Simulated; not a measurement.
# Simulated STM of Cr monolayer on V(100), started antiferromagnetic, part 4 of 4

Wanted: filled- and empty-state images of Cr monolayer on V(100), started antiferromagnetic.

Plane-wave DFT, PBE, built-in PAW (the session's first sound run).

So far, work function, upper face (eV): step 2 (relaxation) 3.94; step 3 (images and spectra) 3.95.

In doubt: warnings of the run leave room for a lower electronic state, so energies may not be the lowest and differences between runs may mislead.

## 5. Varying the input: basis.ecutwfc = "500 eV"

Level of this step: plane-wave DFT, PBE, built-in PAW; Tersoff-Hamann images.

Another changed input: it repeats the earlier run that gave the images with basis.ecutwfc to 500 eV; its output block differs too.

The input, input.yaml:

```yaml
crystal:
  lattice:
    - [4.2709249584, 0.0, 0.0]
    - [0.0, 4.2709249584, 0.0]
    - [0.0, 0.0, 24.4670980392]
  atoms:
    - { symbol: V, position: [0.0, 0.5, 0.347405319] }
    - { symbol: V, position: [0.5, 0.0, 0.347405319] }
    - { symbol: V, position: [0.0, 0.0, 0.4091208522] }
    - { symbol: V, position: [0.5, 0.5, 0.4091208522] }
    - { symbol: V, position: [0.0, 0.5, 0.4674660091] }
    - { symbol: V, position: [0.5, 0.0, 0.4674660091] }
    - { symbol: V, position: [0.0, 0.0, 0.5295076302] }
    - { symbol: V, position: [0.5, 0.5, 0.5295076931] }
    - { symbol: V, position: [0.0, 0.5, 0.5914816978] }
    - { symbol: V, position: [0.5, 0.0, 0.5914816978] }
    - { symbol: Cr, position: [0.0, 0.0, 0.6419500122], spin: 3.0 }
    - { symbol: Cr, position: [0.5, 0.5, 0.6419499808], spin: -3.0 }
magnetization:
  spin_polarized: true
kpoints:
  mp_grid: { grid: [14, 14, 1] }
hamiltonian:
  xc: pbe
scf:
  occupations: { method: fermi_dirac, width: 0.05 }
  convergence: { dr2_threshold: 1.0e-09 }
  n_extra_bands: 25
efield:
  axis: 3
  dipole_correction: true
  ramp_position: 0.97
  ramp_width: 0.06
output:
  band_densities: [{ e_range: [-0.5, 0] }, { e_range: [0, 0.5] }]
  write_potential: true
  write_density: true
  volumetric_format: npy
basis:
  ecutwfc: "500 eV"
```

On the command line:

```bash
$ dft run input.yaml --threads 4 --pin off --max-ram 6144MiB --backend cpu --events-out ev --progress --plain --runs-dir out
```

Numbers of over 12 decimals in the logs are rounded to 6 here.

The log of the run:

```text
[...]
Crystal: 12 atoms, lattice volume = 446.299 Å³
Basis set: ecut = 500 eV, 11281 PW (Γ)
Bands: 104, of which v1, the nominal top of the filled ones, is band 79 counted from 1 (78 counted from 0)
Symmetry: 8 space group operations
k-points: 36 of 196
[...]
Starting moments: Σ|m| = 6 μB on 2 of 12 sites
[...]
SCF iter   1: F=—  HF=-35879.676654 eV  |F-HF|=—  |Δ(HF+E_count)|=         —  Δρ=7.47e-2 (↑7.47e-2 ↓7.47e-2)  dr2=4.00e2  dr2_m=3.09e0  M=0.000 μB ∫|m|=3.615 μB  β_m=0.30  ethr=3.10e-3  p=-0.000 e·Å  D=-1.05e-8 V/Å  ΔV_dip=0.00 eV  dr2_dipole=1.14e-1  V_vac-E_F(+/−)=8.96/8.96 eV  ⟨swp⟩=9.3  Hψ=36754  notcnv=0  defer=23
[...]
SCF iter  22: F=-35873.221033 eV  HF=-35873.221033 eV  |F-HF|=1.46e-10  |Δ(HF+E_count)|=  5.82e-11  Δρ=7.08e-8 (↑6.45e-8 ↓7.08e-8)  dr2=6.31e-11  dr2_m=9.52e-12  M=-0.000 μB ∫|m|=5.125 μB  ethr=1.00e-12  p=-0.009 e·Å  D=-3.80e-3 V/Å  ΔV_dip=0.09 eV  dr2_dipole=5.57e-12  V_vac-E_F(+/−)=3.95/3.86 eV  ⟨swp⟩=2.0  Hψ=13169  notcnv=0
SCF 1 converged in 22 iterations: F = -35873.221033 eV  dr2 = 6.31e-11
[...]
Symmetry: 4 space group operations
k-points: 64 of 196
[...]
SCF iter   5: F=-35873.221033 eV  HF=-35873.221033 eV  |F-HF|=1.24e-10  |Δ(HF+E_count)|=  2.11e-10  Δρ=5.96e-8 (↑5.20e-8 ↓5.96e-8)  dr2=3.45e-11  dr2_m=8.27e-12  M=-0.000 μB ∫|m|=5.125 μB  ethr=1.00e-12  p=-0.009 e·Å  D=-3.80e-3 V/Å  ΔV_dip=0.09 eV  dr2_dipole=2.79e-12  V_vac-E_F(+/−)=3.95/3.86 eV  ⟨swp⟩=1.3  Hψ=26356  notcnv=0
SCF 2 converged in 5 iterations: F = -35873.221033 eV  dr2 = 3.45e-11
[...]
SCF converged after 22 iterations
Magnetization: -0.0000 μB (79.0000 up, 79.0000 down)
Absolute magnetization: 5.1797 μB (∫|ρ↑−ρ↓|, with the PAW one-centre terms)
[...]
Per-site moments (μB) at R_I (Å): [(-1.30979130180387e-5, 1.078851), (-1.3097913018030542e-5, 1.078851), (-0.082120, 1.059576), (0.082129, 1.059576), (2.6004927555203078e-6, 1.059576), (2.600492755269217e-6, 1.059576), (-0.164279, 1.080360), (0.164280, 1.080359), (-6.93232115238121e-7, 1.017543), (-6.932321151614009e-7, 1.017543), (1.806147, 1.017543), (-1.806139, 1.017543)]
Free energy (F): -35873.221033 eV
[...]
Internal energy: -35873.105276 eV  (E = F + TS)
E sigma→0 (E₀):  -35873.163155 eV
Entropy (-TS):   -0.115758 eV (-9.646 meV/atom)
Fermi energy:    3.668838 eV
Dipole field:    D = -0.003798 V/Å  (p = -0.009366 e·Å, saw-weighted, corrected)
Work function:   Φ+ = 3.9516 eV   Φ− = 3.8587 eV
[...]
--- Band table (eV; the first three rows and the last of 72) ---
  k-point 0 ↑: bands = [... 75 lower, 3.6448, 3.6552, 3.9194, 3.9194, 3.9352, 3.9352, 4.0904, 4.0904, ... 21 higher]
  k-point 1 ↑: bands = [... 75 lower, 3.6068, 3.6319, 3.8336, 3.8863, 3.9319, 3.9515, 4.0619, 4.0685, ... 21 higher]
  k-point 2 ↑: bands = [... 75 lower, 3.5362, 3.6092, 3.7338, 3.7597, 3.9278, 3.9365, 3.9944, 4.0412, ... 21 higher]
  k-point 35 ↓: bands = [... 75 lower, 3.1644, 3.7470, 3.8048, 3.8304, 3.8953, 3.8953, 4.0765, 4.0765, ... 21 higher]
--- Band densities, each state counted as filled ---
  window                                       electrons  max residual (eV)  cut levels
  e_range: [-0.5, 0]                 4.836735 + 4.836735             2.8e-6           0
  e_range: [0, 0.5]                  5.321429 + 5.321429             2.2e-5           0
```

Elapsed: 4.8 min, on 4 threads of Intel Xeon Platinum 8488C (Sapphire Rapids), shared host; peak memory 4.9 GiB; 19 min of CPU time.

Numbers from this step:

* energy at zero smearing: -35873.1632 eV
* dipole along the normal: -0.009366 e·Å
* decay constant at -0.5 V: 1.001 Å⁻¹
* decay constant at +0.5 V: 1.003 Å⁻¹
* step between the vacuum levels: 0.09292 eV

Tip height over the top atom over a1 and a2. Constant current at the density 4.313e-04 e/Å^3, sample bias -0.5 V.

Ten even steps from '_' (2.989 Å) to '@' (3.008 Å):
```
@@@@%%##++--::..__..::--++##%%@@
%%%%%%##**==--::..::--==**##%%%%
######****++==------==++****####
++++**********++++++**********++
----==++****##########****++==--
..::--==**##%%%%%%%%%%##**==--::
__..::--++##%%@@@@@@%%##++--::..
____..--++##%%@@@@@@%%##++--..__
__..::--++##%%@@@@@@%%##++--::..
..::--==**##%%%%%%%%%%##**==--::
----==++****##########****++==--
++++**********++++++**********++
######****++==------==++****####
%%%%%%##**==--::..::--==**##%%%%
@@@@%%##++--::..__..::--++##%%@@
@@@@%%##++--..______..--++##%%@@
```
Columns: a1 from 0 to 0.938; rows upwards: a2 from 0 to 0.938.

Tip height over the top atom over a1 and a2. Constant current at the density 4.313e-04 e/Å^3, sample bias -0.5 V, tip polarisation 0.4 along the up spin.

Ten even steps from '_' (2.959 Å) to '@' (3.051 Å):
```
@@@@@@%%**++==------==++**%%@@@@
@@@@%%##**++----::----++**##%%@@
%%%%##**++==--::::::--==++**##%%
******++==--::......::--==++****
++++++==--::..........::--==++++
====----::....______....::----==
------::....__________....::----
----::::....__________....::::--
------::....__________....::----
====----::....______....::----==
++++++==--::..........::--==++++
******++==--::......::--==++****
%%%%##**++==--::::::--==++**##%%
@@@@%%##**++----::----++**##%%@@
@@@@@@%%**++==------==++**%%@@@@
@@@@@@%%**++==------==++**%%@@@@
```
Columns: a1 from 0 to 0.938; rows upwards: a2 from 0 to 0.938.

Tip height over the top atom over a1 and a2. Constant current at the density 5.114e-04 e/Å^3, sample bias +0.5 V.

Ten even steps from '0' (2.964 Å) to '9' (3.021 Å):
```
9998642101246899
9987653222356789
8877765444567778
6667776666677766
4456777888777654
2235678999876532
0124689999986421
0024689999986420
0124689999986421
2235678999876532
4456777888777654
6667776666677766
8877765444567778
9987653222356789
9998642101246899
9998642000246899
```
Columns: a1 from 0 to 0.938; rows upwards: a2 from 0 to 0.938.

Tip height over the top atom over a1 and a2. Constant current at the density 5.114e-04 e/Å^3, sample bias +0.5 V, tip polarisation 0.4 along the up spin.

Values in Å, 16 rows by 16 columns:
```
3.10 3.10 3.09 3.07 3.04 3.02 2.99 2.97 2.96 2.97 2.99 3.02 3.04 3.07 3.09 3.10
3.09 3.09 3.08 3.06 3.04 3.01 2.98 2.97 2.96 2.97 2.98 3.01 3.04 3.06 3.08 3.09
3.07 3.07 3.06 3.04 3.02 3.00 2.98 2.96 2.96 2.96 2.98 3.00 3.02 3.04 3.06 3.07
3.04 3.04 3.04 3.02 3.00 2.99 2.97 2.95 2.95 2.95 2.97 2.99 3.00 3.02 3.04 3.04
3.02 3.02 3.01 3.00 2.99 2.97 2.96 2.94 2.94 2.94 2.96 2.97 2.99 3.00 3.01 3.02
2.99 2.99 2.98 2.98 2.97 2.96 2.94 2.93 2.93 2.93 2.94 2.96 2.97 2.98 2.98 2.99
2.97 2.97 2.97 2.96 2.95 2.94 2.93 2.92 2.92 2.92 2.93 2.94 2.95 2.96 2.97 2.97
2.96 2.96 2.96 2.96 2.95 2.94 2.93 2.92 2.91 2.92 2.93 2.94 2.95 2.96 2.96 2.96
2.97 2.97 2.97 2.96 2.95 2.94 2.93 2.92 2.92 2.92 2.93 2.94 2.95 2.96 2.97 2.97
2.99 2.99 2.98 2.98 2.97 2.96 2.94 2.93 2.93 2.93 2.94 2.96 2.97 2.98 2.98 2.99
3.02 3.02 3.01 3.00 2.99 2.97 2.96 2.94 2.94 2.94 2.96 2.97 2.99 3.00 3.01 3.02
3.04 3.04 3.04 3.02 3.00 2.99 2.97 2.95 2.95 2.95 2.97 2.99 3.00 3.02 3.04 3.04
3.07 3.07 3.06 3.04 3.02 3.00 2.98 2.96 2.96 2.96 2.98 3.00 3.02 3.04 3.06 3.07
3.09 3.09 3.08 3.06 3.04 3.01 2.98 2.97 2.96 2.97 2.98 3.01 3.04 3.06 3.08 3.09
3.10 3.10 3.09 3.07 3.04 3.02 2.99 2.97 2.96 2.97 2.99 3.02 3.04 3.07 3.09 3.10
3.11 3.10 3.09 3.07 3.04 3.02 2.99 2.97 2.96 2.97 2.99 3.02 3.04 3.07 3.09 3.10
```
Columns: a1 from 0 to 0.938; rows upwards: a2 from 0 to 0.938.

Site moment by atom:

```csv
atom,site moment (μB)
V1,0.00
V2,0.00
V3,-0.08
V4,0.08
V5,0.00
V6,0.00
V7,-0.16
V8,0.16
V9,0.00
V10,0.00
Cr11,1.81
Cr12,-1.81
```

```csv
quantity,this run,earlier run,difference
"work function, upper face (eV)",3.952,3.952,-1.1e-4
"work function, lower face (eV)",3.859,3.859,-5.0e-5
dipole along the normal (e·Å),-0.009366,-0.009372,5.8e-6
decay constant at -0.5 V (Å⁻¹),1.001,1.002,-8.6e-4
"corrugation at -0.5 V, setpoint from 3 Å (Å)",0.01932,0.01910,2.3e-4
"corrugation at -0.5 V, setpoint from 3 Å, polarised tip (Å)",0.09168,0.09179,-1.2e-4
decay constant at +0.5 V (Å⁻¹),1.003,1.004,-8.5e-4
"corrugation at +0.5 V, setpoint from 3 Å (Å)",0.05688,0.05667,2.1e-4
```

Nothing in the table moves by 0.01 in its unit (for the dipole 0.5 % and 5e-5 e·Å). The run took 27 SCF cycles against 33.

## 6. Summary of results

- work function: 3.95 eV
- filled states, sample bias -0.1 V, setpoint the mean density at 3 Å: corrugation 0.042 Å, highest over V
- filled states, sample bias -0.1 V, setpoint the mean density at 5 Å: corrugation 0.015 Å, highest over V
- filled states, sample bias -0.5 V, setpoint the mean density at 3 Å: corrugation 0.019 Å, highest over Cr
- filled states, sample bias -0.5 V, setpoint the mean density at 5 Å: corrugation 0.0061 Å, too flat to name a site
- filled states, sample bias -1 V, setpoint the mean density at 3 Å: corrugation 0.0031 Å, too flat to name a site
- filled states, sample bias -1 V, setpoint the mean density at 5 Å: corrugation 0.0094 Å, too flat to name a site
- empty states, sample bias +0.1 V, setpoint the mean density at 3 Å: corrugation 0.0027 Å, too flat to name a site
- empty states, sample bias +0.1 V, setpoint the mean density at 5 Å: corrugation 0.013 Å, highest over V
- empty states, sample bias +0.5 V, setpoint the mean density at 3 Å: corrugation 0.057 Å, highest over Cr
- empty states, sample bias +0.5 V, setpoint the mean density at 5 Å: corrugation 0.0018 Å, too flat to name a site
- empty states, sample bias +1 V, setpoint the mean density at 3 Å: corrugation 0.17 Å, highest over Cr
- empty states, sample bias +1 V, setpoint the mean density at 5 Å: corrugation 0.023 Å, highest over Cr

The bright spots lie over V or, by bias and height, over Cr in the filled states and over V or, by bias and height, over Cr in the empty states, with corrugations from 0.0018 to 0.17 Å. Between 3 and 5 Å the density falls as exp(−2κz) with κ from 0.99 to 1.04 Å⁻¹, so the current drops by a factor of 7.2 to 7.9 per ångström. A spin-polarised tip changes the corrugation; over all biases run the largest change is from 0.057 to 0.19 Å. Atoms of opposite moment, alike to a plain tip, then look different. Windows of 0.1 eV or less hold few states of the mesh, so their images are sensitive to sampling. The Tersoff-Hamann model takes an s-wave tip and leaves out forces between tip and sample. The in-plane cell was held at the value typed in, not relaxed. The program found another magnetic order that lies lower in at least one run, so the order shown is not the ground state. The program flags that a lower electronic or magnetic state may exist in some of these runs, so differences between them are in doubt.

[Logs are printed without paths, hosts, clocks, repeated set-up lines and the standing remarks that a program may print on its own settings, such as how far it seeks lower states.]

[Hosts, paths, dates, database ids (printed as entryN), source tags and the programs' standing remarks are cut or masked in the printed files.]
